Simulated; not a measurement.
# Quasiparticle gap of ZrSeS (1T monolayer (Janus))

How far does one-shot GW move the PBE gap of ZrSeS (1T monolayer (Janus))?

Main program and level: unnamed code; PBE, then G0W0 on it, plane waves, PAW.

## (1) The structure

The cell holds 3 atoms: 1 Zr, 1 S and 1 Se. Cell: a = 3.748 Å, b = 3.748 Å, c = 29.200 Å, α = 90.0°, β = 90.0°, γ = 120.0°. Vacuum lies along c.

The structure was relaxed with PBE. The runs that relaxed it are not among those shown. The Coulomb interaction is cut off across the vacuum.

## (2) Bands along the symmetry lines

Levels along a band path and on the mesh show where this functional puts the band edges.

This step: DFT, PBE, plane waves, PAW; PAW set soft_1.

File input.yaml:

```yaml
crystal:
  lattice:
    - [3.7477856942, 0.0, 0.0]
    - [-1.8738928471, 3.2456776191, 0.0]
    - [0.0, 0.0, 29.2]
  atoms:
    - { symbol: Zr, position: [0.0, 0.0, 0.504270718] }
    - { symbol: S, position: [0.3333333333, 0.6666666667, 0.551681759] }
    - { symbol: Se, position: [0.6666666667, 0.3333333333, 0.448318241] }
  periodic: [true, true, false]
kpoints:
  mp_grid: { grid: [6, 6, 1] }
  band_path:
    path:
      - [0, 0, 0]
      - [0.5, 0, 0]
      - [0.3333333333333, 0.3333333333333, 0]
      - [0, 0, 0]
    npoints: 10
hamiltonian:
  xc: pbe
  pseudopotentials: { kind: paw, paw: { folder: soft_1 } }
scf:
  occupations: { method: fermi_dirac, width: 0.02 }
  n_extra_bands: 5
output:
  eigenvalues: true
  write_density: true
  write_potential: true
  elf: true
  volumetric_format: npy
```

Command:

```bash
> dft run input.yaml --threads 4 --pin off --max-ram 17510MiB --backend cpu --events-out ev --progress --plain --runs-dir out
```

Numbers of over 12 decimals in the logs are rounded to 6 here.

The program printed:

```text
scf.n_extra_bands = 5 over 17 filled bands (N_el = 34.0): the run solves 22 bands
Engine: dft, aarch64-unknown-linux-gnu
Pseudopotentials: kind: paw
Pseudopotential: Zr, paw, valence charge 12, recommended cutoff 420 eV (normal), soft_1/Zr.paw
Pseudopotential: S, paw, valence charge 6, recommended cutoff 420 eV (normal), soft_1/S.paw
Pseudopotential: Se, paw, valence charge 16, recommended cutoff 420 eV (normal), soft_1/Se.paw
Functional definition: PBE
  parameter kappa = 0.804
  parameter beta = 0.066725
  exchange = pbe_x(kappa = kappa, mu = beta*pi^2/3)
  correlation = pbe_c(beta = beta)
Crystal: 3 atoms, lattice volume = 355.192 Å³
Basis set: ecut = 420 eV, 6973 PW (Γ)
Bands: 22, of which v1, the nominal top of the filled ones, is band 17 counted from 1 (16 counted from 0)
Symmetry: 6 space group operations
Space group: P3m1 (ITA 156), of the structure as read, at distance tolerance 7.1e-5 Å
k-points: 7 of 36 (time reversal used)
Non-local potential: Zr, projectors of the file, l = 0: 3, l = 1: 2, l = 2: 2, l = 3: 1
Non-local potential: S, projectors of the file, l = 0: 2, l = 1: 2, l = 2: 1
Non-local potential: Se, projectors of the file, l = 0: 2, l = 1: 2, l = 2: 3, l = 3: 1
PAW form: soft (Blöchl's): semilocal exchange-correlation on the pseudo side does not see the compensation charge
PAW one-centre angular grid: Zr, 590 points (default); XC on 64 Gauss nodes
PAW one-centre angular grid: S, 110 points (default); XC on 64 Gauss nodes
PAW one-centre angular grid: Se, 590 points (default); XC on 64 Gauss nodes
Initial density: superposition of atomic densities (neutral atoms: chi_scale 0, normalization atom)
Initial wavefunctions: pseudopotential atomic-orbital guess
Functional: x = pbe(κ = 0.804, μ = 0.219515), c = pbe(β = 0.066725)
SCF iter   1: F=—  HF=-10560.059880 eV  |F-HF|=—  |Δ(HF+E_count)|=         —  Δρ=2.04e-2  dr2=2.42e0  ethr=3.10e-3  ⟨swp⟩=14.9  Hψ=1254  notcnv=0
preconditioner: auto → none  [insulator: Δε(μ)=1.456 eV  Ē_g=8.638 eV  σ=0.020 eV  W_gap=1.00  n_scr=16 (ndim 8)  ℏωp=7.9 eV  f_vac=0.759  D(μ)=0.00/eV (n_scr^D=0)  ε∞_Penn≈1.8]
SCF iter   2: F=—  HF=-10559.558216 eV  |F-HF|=—  |Δ(HF+E_count)|=   5.02e-1  Δρ=1.19e-2  dr2=1.05e0  ethr=3.10e-3  ⟨swp⟩=4.3  Hψ=399  notcnv=0  defer=7
SCF iter   3: F=—  HF=-10559.439757 eV  |F-HF|=—  |Δ(HF+E_count)|=   1.18e-1  Δρ=6.58e-3  dr2=3.70e-1  ethr=3.08e-3  ⟨swp⟩=3.9  Hψ=309  notcnv=0  defer=7
SCF iter   4: F=—  HF=-10559.383731 eV  |F-HF|=—  |Δ(HF+E_count)|=   5.60e-2  Δρ=3.26e-3  dr2=3.96e-2  ethr=1.09e-3  ⟨swp⟩=2.7  Hψ=272  notcnv=0  defer=7
SCF iter   5: F=—  HF=-10559.395223 eV  |F-HF|=—  |Δ(HF+E_count)|=   1.15e-2  Δρ=1.96e-3  dr2=1.50e-1  ethr=1.16e-4  ⟨swp⟩=4.6  Hψ=321  notcnv=0  defer=7  recentre
SCF iter   6: F=—  HF=-10559.380217 eV  |F-HF|=—  |Δ(HF+E_count)|=   1.50e-2  Δρ=4.26e-4  dr2=1.71e-3  ethr=1.16e-4  ⟨swp⟩=4.4  Hψ=296  notcnv=0  defer=5
SCF iter   7: F=—  HF=-10559.380084 eV  |F-HF|=—  |Δ(HF+E_count)|=   1.33e-4  Δρ=1.73e-4  dr2=5.81e-5  ethr=5.02e-6  ⟨swp⟩=2.9  Hψ=306  notcnv=0  defer=5
SCF iter   8: F=—  HF=-10559.380081 eV  |F-HF|=—  |Δ(HF+E_count)|=   3.08e-6  Δρ=4.07e-5  dr2=8.98e-6  ethr=1.71e-7  ⟨swp⟩=3.1  Hψ=329  notcnv=0  defer=5
SCF iter   9: F=—  HF=-10559.380080 eV  |F-HF|=—  |Δ(HF+E_count)|=   7.37e-7  Δρ=1.72e-5  dr2=7.29e-7  ethr=2.64e-8  ⟨swp⟩=2.7  Hψ=297  notcnv=0  defer=5
SCF iter  10: F=—  HF=-10559.380080 eV  |F-HF|=—  |Δ(HF+E_count)|=   1.62e-7  Δρ=4.92e-6  dr2=1.23e-7  ethr=2.15e-9  ⟨swp⟩=2.9  Hψ=258  notcnv=0  defer=5
SCF iter  11: F=-10559.380080 eV  HF=-10559.380080 eV  |F-HF|=2.85e-9  |Δ(HF+E_count)|=   1.70e-8  Δρ=9.75e-7  dr2=4.17e-9  ethr=2.94e-10  ⟨swp⟩=12.1  Hψ=558  notcnv=0
SCF 1 converged in 11 iterations: F = -10559.380080 eV  dr2 = 4.17e-9
  greatest PAW one-centre occupation: 1.000 electrons in one spin orbital (limit 2), on the Se atom at site 2 (counted from 0), in its partial waves of l = 2
NSCF: frozen V_eff on 31 k-points
WARN: The output density's exchange-correlation potential varies sharply where the density is thin. Do not read a vacuum level from v_tot or v_xc, or from such a field of the output density. On a cell that repeats whose density bears no net charge and no dipole along the vacuum's axis use v_es (v_loc + v_h of the components); under efield.dipole_correction with no amplitude use v_es + v_field, which holds any externa [...]
SCF converged after 11 iterations
Free energy (F): -10559.380080 eV
Harris-Foulkes:  -10559.380080 eV  (|F-HF|=2.85e-9)
Internal energy: -10559.380080 eV  (E = F + TS)
E sigma→0 (E₀):  -10559.380080 eV
Fermi energy:    -5.507217 eV
--- Per-component energies (eV) ---
  E_band       = -1004.111914
  E_kinetic    = 531.020760
  E_local      = -53956.686375  (includes V_loc(G=0)·N_el)
  E_nonlocal   = -247.393803
  E_hartree    = 26658.243344
  E_xc         = -329.138315
  E_vxc        = -356.273068  (∫ρ·V_xc dr)
  E_paw        = -5701.804243  (= ΣΔE_a)
  E_vpaw       = -291.262016  (= ΣTr[D̂ρ^β])
  E_aug_tail   = -0.000397  (compensation charges beyond the density's cutoff)
  E_ewald      = 22486.378948
  E_smearing   = -0.000000  (= −TS)
  E_closure    = 0.000000  (closes the sum)
  Σ components = -10559.380080   (vs F -10559.380080, Δ=0.00e0)
--- Band table (eV; the first three rows and the last of 7) ---
  k-point 0: bands = [... 13 lower, -8.7207, -6.9662, -5.8785, -5.8785, -4.6225, -4.6225, -3.8056, -1.1455, ... 1 higher]
  k-point 1: bands = [... 13 lower, -8.6011, -7.3964, -6.5519, -6.4863, -4.6144, -3.8893, -3.4082, -1.9624, ... 1 higher]
  k-point 2: bands = [... 13 lower, -8.5029, -8.4834, -6.9307, -6.8858, -4.9730, -3.2602, -2.9948, -1.3138, ... 1 higher]
  k-point 6: bands = [... 13 lower, -9.1498, -8.0212, -7.8175, -7.7504, -3.9255, -3.3941, -3.1123, -1.3284, ... 1 higher]
```

It took 5.2 s on 4 threads of Arm Neoverse V1, shared host; peak memory 0.58 GiB.

This step gave:

```
filled bands                    : 17
gap                             : 0.7507 eV
valence top at                  : Γ
conduction bottom at            : M
least direct gap                : 1.256 eV
cell height                     : 29.20 Å
thickness between outer atoms   : 3.018 Å
ionisation potential (top face) : 5.852 eV
electron affinity (top face)    : 5.101 eV
```

Over mesh and path the gap is 0.751 eV, from k = Γ to k = (0.500, 0.000, 0.000). The least direct gap found is 1.256 eV, at k = Γ. The program's warnings for this run: xc potential rough in thin density.

The electronic bands at the labelled points (eV, zero at the top of the highest nominally filled band):

```csv
point,band 14,band 15,band 16,band 17,band 18,band 19,band 20,band 21
Γ,-2.84,-1.09,0.00,0.00,1.26,1.26,2.07,4.73
halfway,-2.64,-2.37,-0.89,-0.72,1.08,2.38,2.69,4.01
M,-2.67,-2.49,-1.42,-1.01,0.75,2.80,3.08,5.00
halfway,-2.61,-2.32,-1.90,-1.48,1.43,2.71,2.88,4.46
K,-3.27,-2.14,-1.94,-1.87,1.95,2.48,2.77,4.55
halfway,-2.86,-2.27,-1.51,-0.75,1.59,2.01,2.96,4.04
Γ,-2.84,-1.09,0.00,0.00,1.26,1.26,2.07,4.73
```

Electrostatic potential energy in the ca plane at fractional y = 0.000, with atoms of Zr within 0.2 Å of it. With pseudopotentials it is smooth inside the atoms' cores, unlike the true potential.

Ten even steps from '0' (-44 eV) to '9' (0 eV), each cell a mean:
```
99999999999999998600001689999999999999999999
99999999999999998740014789999999999999999999
99999999999999998875567899999999999999999999
99999999999999988888888889999999999999999999
99999999999999888899998888999999999999999999
99999999999999888888888889999999999999999999
99999999999999988887778899999999999999999999
99999999999999998863236899999999999999999999
99999999999999998620002789999999999999999999
99999999999999998500001689999999999999999999
```
Columns run along c (16.0 Å, from fractional 0.25 to 0.80 of the cell; values clipped at the 3rd and 97th percentile), rows up along a (3.7 Å). Atoms in or near the plane, at fractional coordinates: Zr at (0.50, 0.00).

ELF in the ca plane at fractional y = 0.000, with atoms of Zr within 0.2 Å of it. It is the smooth field of the valence electrons, not physical close to the nuclei.

Ten even steps from '0' (0.00) to '9' (0.79), each cell a mean:
```
00000000000000000001116967930000000000000000
00000000000000000123323799622221000000000000
00000000000000002457763233246753100000000000
00000000000000024689986312589986310000000000
00000000000000135899998423799997420000000000
00000000000000125789997423699987410000000000
00000000000000013578874211368875200000000000
00000000000000001245542576424432000000000000
00000000000000000012215999821110000000000000
00000000000000000000007835940000000000000000
```
Columns run along c (16.0 Å, from fractional 0.20 to 0.75 of the cell), rows up along a (3.7 Å). Atoms in or near the plane, at fractional coordinates: Zr at (0.50, 0.00).

## (3) One-shot GW

G0W0 replaces the xc potential by a self-energy built once from the orbitals of the start. Levels are corrected in the window of bands that the input names, at points of the mesh.

This step: G0W0 on PBE, plane waves, PAW; PAW set soft_1.

input.yaml, the sections that differ from step 2:

```yaml
kpoints:
  mp_grid: { grid: [6, 6, 1] }
scf:
  occupations: { method: fixed }
  convergence: { dr2_threshold: 1.0e-10 }
gw:
  n_empty_bands: 688
  ecut_chi: 90.0
  qp_bands: [v2, c2]
  qp_kpoints: band_edges
  screening: { model: contour_deformation }
# crystal, hamiltonian: as in step 2
# output: removed
```

The program printed:

```text
[...]
Crystal: 3 atoms, lattice volume = 355.192 Å³
Basis set: ecut = 420 eV, 6973 PW (Γ)
Bands: 21, of which v1, the nominal top of the filled ones, is band 17 counted from 1 (16 counted from 0)
Symmetry: 6 space group operations
[...]
k-points: 7 of 36 (time reversal used)
[...]
SCF iter   1: F=—  HF=-10560.060001 eV  |F-HF|=—  |Δ(HF+E_count)|=         —  Δρ=2.04e-2  dr2=2.41e0  ethr=3.10e-3  ⟨swp⟩=7.0  Hψ=823  notcnv=0  defer=13
[...]
SCF iter  13: F=-10559.380080 eV  HF=-10559.380080 eV  |F-HF|=6.55e-11  |Δ(HF+E_count)|=  2.18e-10  Δρ=1.18e-7  dr2=7.66e-11  ethr=1.00e-12  ⟨swp⟩=10.6  Hψ=877  notcnv=0
SCF 1 converged in 13 iterations: F = -10559.380080 eV  dr2 = 7.66e-11
[...]
NSCF: frozen V_eff on 7 k-points
G₀W₀ screening: q 1/7
[... further progress lines ...]
SCF converged after 13 iterations
Free energy (F): -10559.380080 eV
[...]
Internal energy: -10559.380080 eV  (E = F + TS)
E sigma→0 (E₀):  -10559.380080 eV
Fermi energy:    -5.878483 eV
[...]
--- Band table (eV; the first three rows and the last of 7) ---
  k-point 0: bands = [... 13 lower, -8.7207, -6.9662, -5.8785, -5.8785, -4.6225, -4.6225, -3.8056, -1.1455]
  k-point 1: bands = [... 13 lower, -8.6011, -7.3964, -6.5519, -6.4863, -4.6144, -3.8893, -3.4081, -1.9623]
  k-point 2: bands = [... 13 lower, -8.5029, -8.4834, -6.9307, -6.8858, -4.9729, -3.2601, -2.9948, -1.3138]
  k-point 6: bands = [... 13 lower, -9.1498, -8.0212, -7.8175, -7.7504, -3.9255, -3.3941, -3.1123, -1.3284]
--- G₀W₀: contour deformation, 7 samples at zero and on the imaginary axis and 2 off it, 36 q-points, 688 empty bands' worth ---
  eigenvalues of the whole cell's RPA ε∞ on this k-mesh (on a slab, of 1 + 4πα/V) = 1.1625, 4.3896, 4.3896; static W/v taken at q = 0 is 0.446325
  bands read: the sum over 705 bands ends inside a degenerate multiplet in 1 slot, whose members it reads at an even weight; the widest, k=0: bands 705 to 706 (counted from 1) at 1/2 each
  gw.qp_kpoints: band_edges: 5 of 7 stored k-points solved, in 1 pass; an edge of the gap read off the rows below is read off those points alone
    valence top: of the k-points left out ik 4 came nearest to being solved in a further pass, in band 17 (counted from 1, as in the quasiparticle table): it holds the edge there only if its correction is more favourable than any solved in that band by at least 0.721 eV; those differ by 0.137 eV
    conduction bottom: of the k-points left out ik 5 came nearest to being solved in a further pass, in band 18 (counted from 1, as in the quasiparticle table): it holds the edge there only if its correction is more favourable than any solved in that band by at least 0.723 eV; those differ by 0.109 eV
    ik  band        ε_KS         Σx   Σc(E_QP)       V_xc       Z   E_QP_lin       E_QP  E_QP is
     0    16     -5.8785   -17.5682     1.4034   -15.6976  0.6963    -6.3586    -6.3456  root
     0    17     -5.8785   -17.5682     1.4034   -15.6976  0.6963    -6.3586    -6.3456  root
     0    18     -4.6225   -10.4340    -4.8406   -15.8887  0.6871    -3.9811    -4.0084  root
     0    19     -4.6225   -10.4340    -4.8406   -15.8887  0.6871    -3.9811    -4.0084  root
     1    16     -6.5519   -17.0394     1.9179   -14.5795  0.6827    -7.1144    -7.0938  root
     1    17     -6.4863   -16.9685     1.2487   -15.2828  0.6889    -6.9353    -6.9233  root
     1    18     -4.6144   -10.2472    -4.5891   -15.3961  0.6882    -4.0328    -4.0546  root
     1    19     -3.8893   -10.9638    -4.8999   -16.4309  0.6683    -3.2986    -3.3220  root
     2    16     -6.9307   -17.2845     2.0691   -14.6828  0.6737    -7.4851    -7.4633  root
     2    17     -6.8858   -17.2836     1.7128   -15.0694  0.6821    -7.4050    -7.3872  root
     2    18     -4.9729    -9.9246    -4.2878   -14.7290  0.6932    -4.4394    -4.4564  root
     2    19     -3.2601   -10.8339    -5.6635   -17.1257  0.6528    -2.6028    -2.6318  root
     3    16     -7.2950   -17.1977     2.2510   -14.3821  0.6656    -7.8856    -7.8595  root
     3    17     -6.8892   -17.5442     1.9374   -15.0681  0.6825    -7.4488    -7.4279  root
     3    18     -5.1278   -10.0641    -4.1327   -14.7024  0.6941    -4.6063    -4.6223  root
     3    19     -3.0739   -10.9967    -6.0505   -17.7312  0.6513    -2.3498    -2.3899  root
     6    16     -7.8175   -17.4679     2.2778   -14.7131  0.6451    -8.3160    -8.2946  root
     6    17     -7.7504   -17.3695     2.5709   -14.2248  0.6576    -8.3509    -8.3242  root
     6    18     -3.9255    -9.9378    -5.3979   -15.9409  0.6745    -3.2908    -3.3202  root
     6    19     -3.3941   -10.7285    -5.2705   -16.5864  0.6576    -2.7805    -2.8066  root
```

It took 11 min on 4 threads; peak memory 8.4 GiB; 44 min of CPU time.

This step gave:

- bands summed: 705
- plane waves in the screening matrix: 651
- q-points in the mesh: 36
- G0W0 gap over the corrected points: 1.723 eV
- k of the valence top: 0, 0, 0
- k of the conduction bottom: 0, -0.5, 0
- starting gap on the mesh: 0.7507 eV
- Z at the valence top: 0.6963
- Z at the conduction bottom: 0.6941
- least direct G0W0 gap over the corrected points: 2.337 eV

Over 5 of 7 irreducible mesh points the G0W0 gap is 1.723 eV, from k = Γ to k = (0.000, -0.500, 0.000). The PBE gap of this run on the mesh is 0.751 eV. The two states that bound the G0W0 gap lie that far apart at the start, so the correction of the gap is 1.723 − 0.751 = +0.972 eV.

Labels follow the order of the start: v1 is the top filled band, c1 the lowest empty one; levels that stay degenerate share a row, the window can cut a multiplet, doubted levels are not marked in this list, bands outside the window were not corrected, and the list may be a part of the corrected levels. Levels before and after the correction, in eV, zero at the valence-band top of each column:

```csv
,conduction bottom,valence top
Kohn-Sham,0.75,0.00
G0W0,1.72,0.00
```

```csv
,level,occupation,energy (eV)
Kohn-Sham,Γ v2-v1,2,0.000
Kohn-Sham,Γ c1-c2,0,1.256
Kohn-Sham,(0 -0.5 0) v2,2,-1.416
Kohn-Sham,(0 -0.5 0) v1,2,-1.011
Kohn-Sham,(0 -0.5 0) c1,0,0.751
Kohn-Sham,(0 -0.5 0) c2,0,2.805
G0W0,Γ v2-v1,2,0.000
G0W0,Γ c1-c2,0,2.337
G0W0,(0 -0.5 0) v2,2,-1.514
G0W0,(0 -0.5 0) v1,2,-1.082
G0W0,(0 -0.5 0) c1,0,1.723
G0W0,(0 -0.5 0) c2,0,3.956
```

The parts of the quasiparticle energy for the two states that bound the G0W0 gap, in eV on the run's own scale (QP = start + Σx + Σc − Vxc, with Σc at the quasiparticle energy):

```csv
edge,k,band,start,Σx,Σc,Vxc,Z,QP
valence top,Γ,16,−5.878,−17.568,1.403,−15.698,0.696,−6.346
conduction bottom,"(0.000, -0.500, 0.000)",18,−5.128,−10.064,−4.133,−14.702,0.694,−4.622
```

(Part 1 of 2 ends here.)

[Paths, hosts, dates, memory and timing lines, banners, echoed tables and standing remarks are left out of the program output.]

[Logs are printed without paths, hosts, clocks, repeated set-up lines and the standing remarks that a program may print on its own settings, such as how far it seeks lower states.]

[Runs of the session that timed out or met a known fault of the program may be left out.]

[Cells called generated may have been cut or substituted from an entry of the Crystallography Open Database or the Materials Project.]

[Hosts, paths, dates, database ids (printed as entryN), source tags and the programs' standing remarks are cut or masked in the printed files.]
